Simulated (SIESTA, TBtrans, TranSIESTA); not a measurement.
# Ca(111) with the stacking steps - - - -: electron transport

Which level of theory is enough for the transmission of Ca(111) with the stacking steps - - - -? The current runs along the third cell vector; the first and last atoms are layers of the leads.

Program: SIESTA 5.4.2, TranSIESTA 5.4.2 and TBtrans 5.4.2. Level of theory: PBE, numerical atomic orbitals (DZP), PseudoDojo norm-conserving files converted to PSML; other levels are named step by step, in the first sound run; inputs show where later runs differ. Results are calculated unless marked as measured.

This is a report of a sequence of runs, with most program output left out.

**1. The structure**

The cell holds 17 atoms: 17 Ca. Its edges and angles: a = 3.903 Å, b = 3.903 Å, c = 54.179 Å, α = 90.0°, β = 90.0°, γ = 60.0°. Regions: left electrode layer, 3 atoms (3 Ca); scattering region, 11 atoms (11 Ca); right electrode layer, 3 atoms (3 Ca). The structure's axis is c.

Structure file:

```xyz
17
Lattice="3.9032 0.0000 0.0000 1.9516 3.3803 0.0000 0.0000 0.0000 54.1785" Properties=species:S:1:pos:R:3 pbc="T T T"
Ca    0.0000    0.0000    1.5935
Ca    1.9516    1.1268    4.7805
Ca    3.9032    2.2535    7.9674
Ca    0.0000    0.0000   11.1544
Ca    1.9516    1.1268   14.3414
Ca    3.9032    2.2535   17.5284
Ca    1.9516    1.1268   20.7153
Ca    0.0000    0.0000   23.9023
Ca    3.9032    2.2535   27.0893
Ca    1.9516    1.1268   30.2762
Ca    3.9032    2.2535   33.4632
Ca    0.0000    0.0000   36.6502
Ca    1.9516    1.1268   39.8372
Ca    3.9032    2.2535   43.0241
Ca    0.0000    0.0000   46.2111
Ca    1.9516    1.1268   49.3981
Ca    3.9032    2.2535   52.5851
```

**2. The electrode**

The half-infinite leads enter through self-energies, which come from the Hamiltonian of one bulk principal layer. This run also gives the lead's Fermi level, to which the junction is matched.

ELEC.fdf reads:

```
SystemLabel ELEC
NumberOfAtoms 3
NumberOfSpecies 1
%block ChemicalSpeciesLabel
  1 20 Ca
%endblock ChemicalSpeciesLabel
LatticeConstant 1.0 Ang
%block LatticeVectors
  3.903229 0.000000 0.000000
  1.951615 3.380296 0.000000
  0.000000 0.000000 9.560920
%endblock LatticeVectors
AtomicCoordinatesFormat Ang
%block AtomicCoordinatesAndAtomicSpecies
  0.000000 0.000000 1.593487 1
  1.951615 1.126765 4.780460 1
  3.903229 2.253531 7.967434 1
%endblock AtomicCoordinatesAndAtomicSpecies
XC.Functional GGA
XC.Authors PBE
PAO.BasisSize DZP
PAO.EnergyShift 0.01 Ry
PAO.SplitNorm 0.15
Mesh.Cutoff 300 Ry
ElectronicTemperature 300 K
Spin non-polarized
MaxSCFIterations 200
SCF.MustConverge true
SCF.DM.Tolerance 0.0001
SCF.H.Tolerance 0.001 eV
SCF.Mixer.Method Pulay
SCF.Mixer.Weight 0.05
SCF.Mixer.History 10
WriteMullikenPop 1
%block kgrid.MonkhorstPack
  8 0 0 0.0
  0 8 0 0.0
  0 0 10 0.0
%endblock kgrid.MonkhorstPack
Diag.ParallelOverK true
TS.HS.Save true
```

Command:

```bash
$ OMP_NUM_THREADS=1 mpirun -n 4 siesta ELEC.fdf > dzp.lead.out
```

Elapsed: 5.6 s, on 4 MPI ranks of Intel Xeon Platinum 8259CL at 2.50GHz (Skylake/Cascade Lake), shared host; peak memory 0.69 GiB.

This step gave:

```yaml
free_energy: -3156.2976 eV
fermi_energy: -3.110 eV
orbitals: 27
largest_coupling_past_the_next_principal_layer: 0 eV
```

SIESTA lists orbital radii in bohr. The longest on the lead's atoms, 8.41 bohr, is 4.45 Å, so two such orbitals overlap up to 8.90 Å; the nearest atoms of layers two apart are 12.95 Å apart. The projectors of the pseudopotentials let the Hamiltonian reach a little farther than the overlap.

A principal layer may touch only the next one. The stored Hamiltonian has no element past the next layer.

**3. Self-consistent junction, 0 V, case PBE, DZP**

This step: PBE, numerical atomic orbitals (DZP), PseudoDojo norm-conserving files converted to PSML; open system by non-equilibrium Green functions (TranSIESTA 5.4.2).

Now the junction itself. A periodic cycle gives a start, then the density is found from Green functions with open boundaries, summed on a complex contour that starts below the deepest valence shell.

DEV.fdf reads:

```
SystemLabel DEV
NumberOfAtoms 17
NumberOfSpecies 1
%block ChemicalSpeciesLabel
  1 20 Ca
%endblock ChemicalSpeciesLabel
LatticeConstant 1.0 Ang
%block LatticeVectors
  3.903229 0.000000 0.000000
  1.951615 3.380296 0.000000
  0.000000 0.000000 54.178549
%endblock LatticeVectors
AtomicCoordinatesFormat Ang
%block AtomicCoordinatesAndAtomicSpecies
  0.000000 0.000000 1.593487 1
  1.951615 1.126765 4.780460 1
  3.903229 2.253531 7.967434 1
  0.000000 0.000000 11.154407 1
  1.951615 1.126765 14.341381 1
  3.903229 2.253531 17.528354 1
  1.951615 1.126765 20.715328 1
  0.000000 0.000000 23.902301 1
  3.903229 2.253531 27.089275 1
  1.951615 1.126765 30.276248 1
  3.903229 2.253531 33.463222 1
  0.000000 0.000000 36.650195 1
  1.951615 1.126765 39.837169 1
  3.903229 2.253531 43.024142 1
  0.000000 0.000000 46.211116 1
  1.951615 1.126765 49.398089 1
  3.903229 2.253531 52.585063 1
%endblock AtomicCoordinatesAndAtomicSpecies
XC.Functional GGA
XC.Authors PBE
PAO.BasisSize DZP
PAO.EnergyShift 0.01 Ry
PAO.SplitNorm 0.15
Mesh.Cutoff 300 Ry
ElectronicTemperature 300 K
Spin non-polarized
MaxSCFIterations 200
SCF.MustConverge true
SCF.DM.Tolerance 0.002
SCF.H.Tolerance 0.03 eV
TS.SCF.DM.Tolerance 0.0001
TS.SCF.H.Tolerance 2.205e-04 Ry
SCF.Mixer.Method Pulay
SCF.Mixer.Weight 0.05
SCF.Mixer.History 10
WriteMullikenPop 1
%block kgrid.MonkhorstPack
  8 0 0 0.0
  0 8 0 0.0
  0 0 2 0.0
%endblock kgrid.MonkhorstPack
%block TS.Elecs
  Left
  Right
%endblock TS.Elecs
%block TS.Elec.Left
  HS ELEC.TSHS
  chemical-potential Left
  semi-inf-direction -A3
  electrode-position 1
  bulk true
  Eta 0.0001 eV
  Out-of-core true
  tbt.Out-of-core false
%endblock TS.Elec.Left
%block TS.Elec.Right
  HS ELEC.TSHS
  chemical-potential Right
  semi-inf-direction +A3
  electrode-position end -1
  bulk true
  Eta 0.0001 eV
  Out-of-core true
  tbt.Out-of-core false
%endblock TS.Elec.Right
%block TS.ChemPots
  Left
  Right
%endblock TS.ChemPots
%block TS.ChemPot.Left
  mu V/2
  contour.eq
    begin
      C-Left
      T-Left
    end
%endblock TS.ChemPot.Left
%block TS.Contour.C-Left
  part circle
  from -70.0 eV + V/2 to -10 kT + V/2
  points 40
  method g-legendre
%endblock TS.Contour.C-Left
%block TS.Contour.T-Left
  part tail
  from prev to inf
  points 10
  method g-fermi
%endblock TS.Contour.T-Left
%block TS.ChemPot.Right
  mu -V/2
  contour.eq
    begin
      C-Right
      T-Right
    end
%endblock TS.ChemPot.Right
%block TS.Contour.C-Right
  part circle
  from -70.0 eV - V/2 to -10 kT - V/2
  points 40
  method g-legendre
%endblock TS.Contour.C-Right
%block TS.Contour.T-Right
  part tail
  from prev to inf
  points 10
  method g-fermi
%endblock TS.Contour.T-Right
TS.Elecs.Neglect.Principal true
TS.Contours.Eq.Pole 2.5 eV
%block TS.Contours.nEq
  neq
%endblock TS.Contours.nEq
%block TS.Contour.nEq.neq
  part line
  from -|V|/2 - 5 kT to |V|/2 + 5 kT
  delta 0.02 eV
  method mid-rule
%endblock TS.Contour.nEq.neq
Diag.ParallelOverK true
SaveElectrostaticPotential true
DM.UseSaveDM true
SolutionMethod transiesta
TS.Voltage 0 eV
TS.SCF.dQ.Converge false
TS.Contours.nEq.Eta 0.005 eV
```

Command:

```bash
$ OMP_NUM_THREADS=1 mpirun -n 4 siesta DEV.fdf > dzp.scf0.out
```

The job ended after 65 s (4 MPI ranks; peak memory 0.92 GiB).

This step gave:

```
orbitals                         : 153
excess charge of the open region : 9.39e-4 e
```

The open region is not held to a fixed charge; it ends 9.4e-4 electron over neutrality, which is small.

**4. T(E) at 0 V, case PBE, DZP**

This step: PBE, numerical atomic orbitals (DZP), PseudoDojo norm-conserving files converted to PSML; open system by non-equilibrium Green functions (TBtrans 5.4.2).

With the Hamiltonian fixed, the transmission follows on an energy grid along the real axis; no further self-consistency is needed.

TBT.fdf reads:

```
TS.Voltage 0 eV
%block TBT.k
  14 0 0 0.0
  0 14 0 0.0
  0 0 1 0.0
%endblock TBT.k
%block TBT.Contour.line
  from -1.02 eV to 1.02 eV
  delta 0.04 eV
  method mid-rule
%endblock TBT.Contour.line
TBT.T.Bulk true
TBT.DOS.Gf true
TBT.T.Eig 0
TBT.Elecs.Eta 0.0001 eV
%include DEV.fdf
```

Command:

```bash
$ OMP_NUM_THREADS=1 mpirun -n 4 tbtrans TBT.fdf > dzp.tbt0.out
```

The job ended after 14 s (4 MPI ranks; peak memory 0.17 GiB).

This step gave:

- transmission at the Fermi level: 1.109
- open channels of the lead: 1.198
- conductance: 1.116 G₀
- conductance per area: 6.55e14 S/m²

One spin. Table of transmission by energy, zero at the Fermi level:

energy (eV), transmission and a bar from the least value:
```
   -1.000       0.99 ################
   -0.960       0.99 ################
   -0.880       1.01 ##################
   -0.840       1.07 ######################
   -0.800       0.95 #############
   -0.720       1.04 ###################
   -0.680       1.07 ######################
   -0.640       1.07 ######################
   -0.600       1.13 ##########################
   -0.560       1.07 ######################
   -0.520       1.06 #####################
   -0.440       1.05 ####################
   -0.400       1.03 ###################
   -0.360       1.07 ######################
   -0.280       1.04 ###################
   -0.240       1.01 #################
   -0.200       0.99 ################
   -0.120       1.05 ####################
   -0.080       1.05 ####################
   -0.040       1.11 #########################
    0.000       1.11 #########################
    0.040       1.17 #############################
    0.080       1.10 #########################
    0.120       1.09 ########################
    0.200       0.97 ##############
    0.240       0.96 #############
    0.280       0.94 ############
    0.360       0.92 ###########
    0.400       0.90 #########
    0.440       0.93 ###########
    0.520       0.78 
    0.560       0.85 #####
    0.640       0.91 #########
    0.680       0.97 ##############
    0.720       1.10 ########################
    0.800       1.11 #########################
    0.840       1.10 ########################
    0.880       1.16 ############################
    0.920       1.17 ##############################
    0.960       1.15 ############################
    1.000       1.14 ############################
```

At the mean Fermi level; k in fractions of b1, b2. Transmission by k, the first 40 of 100 rows:

| k1 | k2 | weight | t |
| --- | --- | --- | --- |
| -0.4286 | 1.58e-17 | 0.0102 | 1.791 |
| -0.3571 | 9.60e-18 | 0.0102 | 0.9998 |
| -0.2857 | -7.14e-18 | 0.0102 | 7.51e-8 |
| -0.2143 | 7.89e-18 | 0.0102 | 0.9999 |
| -0.1429 | -3.57e-18 | 0.0102 | 0.9999 |
| -0.07143 | -1.79e-18 | 0.0102 | 0.9999 |
| 0 | 0 | 0.005102 | 0.9999 |
| 0.5 | -7.74e-18 | 0.005102 | 1.775 |
| -0.4286 | 0.07143 | 0.0102 | 1.833 |
| -0.3571 | 0.07143 | 0.0102 | 0.9989 |
| -0.2857 | 0.07143 | 0.0102 | 0.9996 |
| -0.2143 | 0.07143 | 0.0102 | 5.16e-6 |
| -0.1429 | 0.07143 | 0.0102 | 0.9999 |
| -0.07143 | 0.07143 | 0.0102 | 0.9999 |
| 0 | 0.07143 | 0.0102 | 0.9999 |
| 0.07143 | 0.07143 | 0.0102 | 0.9999 |
| 0.1429 | 0.07143 | 0.0102 | 0.9999 |
| 0.2143 | 0.07143 | 0.0102 | 0.9999 |
| 0.2857 | 0.07143 | 0.0102 | 5.15e-6 |
| 0.3571 | 0.07143 | 0.0102 | 0.9996 |
| 0.4286 | 0.07143 | 0.0102 | 0.9989 |
| 0.5 | 0.07143 | 0.0102 | 1.833 |
| -0.4286 | 0.1429 | 0.0102 | 1.844 |
| -0.3571 | 0.1429 | 0.0102 | 1.564 |
| -0.2857 | 0.1429 | 0.0102 | 0.9998 |
| -0.2143 | 0.1429 | 0.0102 | 0.9988 |
| -0.1429 | 0.1429 | 0.0102 | 0.9978 |
| -0.07143 | 0.1429 | 0.0102 | 0.9999 |
| 0 | 0.1429 | 0.0102 | 0.9999 |
| 0.07143 | 0.1429 | 0.0102 | 0.9999 |
| 0.1429 | 0.1429 | 0.0102 | 0.9999 |
| 0.2143 | 0.1429 | 0.0102 | 0.9999 |
| 0.2857 | 0.1429 | 0.0102 | 0.9978 |
| 0.3571 | 0.1429 | 0.0102 | 0.9988 |
| 0.4286 | 0.1429 | 0.0102 | 0.9998 |
| 0.5 | 0.1429 | 0.0102 | 1.564 |
| -0.4286 | 0.2143 | 0.0102 | 1.641 |
| -0.3571 | 0.2143 | 0.0102 | 1.641 |
| -0.2857 | 0.2143 | 0.0102 | 0.9939 |
| -0.2143 | 0.2143 | 0.0102 | 0.9998 |

Mulliken DOS an atom, one spin over height of the atomic layer and energy from the Fermi level.

Ten even steps from '0' (0.243 states/eV) to '9' (0.491 states/eV), each cell a mean:
```
62223222357
85555545669
61222221335
85675765679
52312132347
53325233425
52334332423
20222220113
66442446455
53434343434
42322232234
21222221223
32222222222
22333332223
22211122222
43445453323
22222222232
33322222333
10000000001
11100000111
11000000111
00000000000
```
Columns: height of the atomic layer (Å) from 11.2 to 43.0; rows upwards: energy from the Fermi level (eV) from -1 to 1.

One spin. Table of open channels of the lead by energy, zero at the Fermi level:

energy (eV), open channels of the lead and a bar from the least value:
```
   -1.000       0.99 ###
   -0.920       0.98 ##
   -0.880       1.01 ####
   -0.800       0.95 
   -0.720       1.05 ######
   -0.640       1.08 ########
   -0.600       1.14 ############
   -0.520       1.08 ########
   -0.440       1.11 ##########
   -0.360       1.14 ############
   -0.320       1.08 ########
   -0.240       1.11 ##########
   -0.160       1.17 ##############
   -0.120       1.14 ############
   -0.040       1.20 ################
    0.000       1.20 ################
    0.040       1.26 ####################
    0.120       1.20 ################
    0.160       1.12 ###########
    0.240       1.12 ###########
    0.320       1.06 #######
    0.360       1.06 #######
    0.440       1.15 #############
    0.520       0.98 ##
    0.600       1.11 ##########
    0.640       1.17 ##############
    0.720       1.35 ##########################
    0.800       1.29 ######################
    0.880       1.35 ##########################
    0.920       1.41 ##############################
    1.000       1.29 ######################
```

One spin; device region. Density of states, device against energy, zero at the Fermi level; read off at these points:

| energy (eV) | density of states, device (states/eV) |
| --- | --- |
| -1.000 | 2.74 |
| -0.960 | 2.67 |
| -0.880 | 2.62 |
| -0.840 | 3.68 |
| -0.800 | 2.65 |
| -0.720 | 2.88 |
| -0.680 | 2.90 |
| -0.640 | 2.81 |
| -0.560 | 3.32 |
| -0.520 | 3.35 |
| -0.440 | 4.33 |
| -0.400 | 3.40 |
| -0.360 | 3.36 |
| -0.280 | 3.64 |
| -0.240 | 3.51 |
| -0.200 | 3.39 |
| -0.120 | 3.25 |
| -0.080 | 3.15 |
| -0.040 | 3.50 |
| 0.000 | 3.33 |
| 0.040 | 3.72 |
| 0.080 | 3.31 |
| 0.120 | 3.51 |
| 0.160 | 4.23 |
| 0.200 | 3.58 |
| 0.240 | 4.84 |
| 0.280 | 3.38 |
| 0.360 | 3.14 |
| 0.400 | 3.67 |
| 0.440 | 3.67 |
| 0.520 | 3.47 |
| 0.560 | 4.20 |
| 0.640 | 3.47 |
| 0.680 | 5.40 |
| 0.720 | 4.14 |
| 0.800 | 3.48 |
| 0.840 | 3.76 |
| 0.880 | 4.85 |
| 0.960 | 3.66 |
| 1.000 | 3.66 |

The conductance is 1.12 G0. By hand: With G0 = 2e²/h = 77.48 µS, G = 1.12 × 77.48 µS = 86.5 µS, a resistance of 11.6 kΩ a cell. Per area that is a resistance of 0.00153 Ω µm², or 0.114 fΩ m² once the contact resistance of the lead's 1.206 channels (thermal mean) is taken off.

**5. The junction at zero bias**

This step: PBE, numerical atomic orbitals (SZ), PseudoDojo norm-conserving files converted to PSML; open system by non-equilibrium Green functions (TranSIESTA 5.4.2).

Changed here: basis SZ. A smaller basis is cheaper as a rule and a larger one more complete; the conductance shows what that is worth. The electrode was run again at this level first.

DEV.fdf, as its differences from that of step 3:

```diff
@@ -34,3 +34,3 @@
 XC.Authors PBE
-PAO.BasisSize DZP
+PAO.BasisSize SZ
 PAO.EnergyShift 0.01 Ry
```

Command:

```bash
$ OMP_NUM_THREADS=1 mpirun -n 4 siesta DEV.fdf > sz.scf0.out
```

It took 22 s on 4 MPI ranks; peak memory 0.78 GiB.

The run finished with changed settings (basis = "SZ"); it serves as a test.

At this level the lead has no channel at the Fermi level, though it is a metal at the first level: this basis is too small to describe it, and what T shows is the broadening's floor.

Side by side:

| quantity | this run | sound run | difference |
| --- | --- | --- | --- |
| orbitals | 85 | 153 | -68 |
| excess charge of the open region (e) | -0.00383 | 9.390e-4 | -0.00477 |

**6. T(E) at 0 V**

This step: PBE, numerical atomic orbitals (SZ), PseudoDojo norm-conserving files converted to PSML; open system by non-equilibrium Green functions (TBtrans 5.4.2).

TBT.fdf is that of step 4.

Command:

```bash
$ OMP_NUM_THREADS=1 mpirun -n 4 tbtrans TBT.fdf > sz.tbt0.out
```

It took 3.6 s on 4 MPI ranks; peak memory 0.18 GiB.

The run finished with changed settings (basis = "SZ"); it serves as a test.

At this level the lead has no channel at the Fermi level, though it is a metal at the first level: this basis is too small to describe it, and what T shows is the broadening's floor.

**7. The junction at zero bias, case energy shift 0.02 Ry**

This step: PBE, numerical atomic orbitals (DZP), PseudoDojo norm-conserving files converted to PSML; open system by non-equilibrium Green functions (TranSIESTA 5.4.2).

Changed here: energy shift 0.02 Ry. The energy shift sets how far the orbitals reach: a smaller one gives longer tails, which matter for tunnelling. The electrode was run again at this level first.

DEV.fdf, as its differences from that of step 5:

```diff
@@ -34,4 +34,4 @@
 XC.Authors PBE
-PAO.BasisSize SZ
-PAO.EnergyShift 0.01 Ry
+PAO.BasisSize DZP
+PAO.EnergyShift 0.02 Ry
 PAO.SplitNorm 0.15
```

Command:

```bash
$ OMP_NUM_THREADS=1 mpirun -n 4 siesta DEV.fdf > short.scf0.out
```

Run time: 49 s. Hardware: 4 MPI ranks; peak memory 0.87 GiB.

The open region is not held to a fixed charge; it ends 0.0016 electron over neutrality, which is small.

**8. T(E) at 0 V, case energy shift 0.02 Ry**

This step: PBE, numerical atomic orbitals (DZP), PseudoDojo norm-conserving files converted to PSML; open system by non-equilibrium Green functions (TBtrans 5.4.2).

TBT.fdf is that of step 6.

Command:

```bash
$ OMP_NUM_THREADS=1 mpirun -n 4 tbtrans TBT.fdf > short.tbt0.out
```

The job ended after 13 s (4 MPI ranks; peak memory 0.18 GiB).

One spin. The transmission by energy, zero at the Fermi level:

energy (eV), transmission and a bar from the least value:
```
   -1.000       0.96 ############
   -0.920       0.97 #############
   -0.840       1.03 #################
   -0.800       0.95 ############
   -0.720       1.07 #####################
   -0.600       1.13 #########################
   -0.520       1.07 #####################
   -0.480       1.14 ##########################
   -0.440       1.05 ###################
   -0.320       1.16 ############################
   -0.240       1.02 #################
   -0.160       1.11 ########################
   -0.040       1.13 ##########################
    0.000       1.19 ##############################
    0.040       1.18 ##############################
    0.160       1.09 #######################
    0.240       0.97 #############
    0.320       0.94 ##########
    0.440       0.90 ########
    0.520       0.80 
    0.600       0.81 
    0.720       0.93 ##########
    0.800       0.98 ##############
    0.920       1.09 ######################
    1.000       1.10 #######################
```

The conductance is 1.16 G0, 4.0 % over that of the case PBE, DZP. Per area that is a resistance of 0.00147 Ω µm², or 0.0867 fΩ m² once the contact resistance of the lead's 1.233 channels (thermal mean) is taken off.

**9. Self-consistent junction, 0 V, case basis TZP**

This step: PBE, numerical atomic orbitals (TZP), PseudoDojo norm-conserving files converted to PSML; open system by non-equilibrium Green functions (TranSIESTA 5.4.2).

Changed here: basis TZP. A smaller basis is cheaper as a rule and a larger one more complete; the conductance shows what that is worth. The electrode was run again at this level first.

DEV.fdf, as its differences from that of step 7:

```diff
@@ -34,4 +34,4 @@
 XC.Authors PBE
-PAO.BasisSize DZP
-PAO.EnergyShift 0.02 Ry
+PAO.BasisSize TZP
+PAO.EnergyShift 0.01 Ry
 PAO.SplitNorm 0.15
```

Command:

```bash
$ OMP_NUM_THREADS=1 mpirun -n 4 siesta DEV.fdf > tzp.scf0.out
```

It took 75 s on 4 MPI ranks; peak memory 0.93 GiB.

The open region is not held to a fixed charge; it ends 0.0025 electron over neutrality, which is small.

(Continued in part 2 of 2.)

[Logs are printed without paths, hosts, clocks, repeated set-up lines and the standing remarks that a program may print on its own settings, such as how far it seeks lower states.]

[Hosts, paths, dates, database ids (printed as entryN), source tags and the programs' standing remarks are cut or masked in the printed files.]
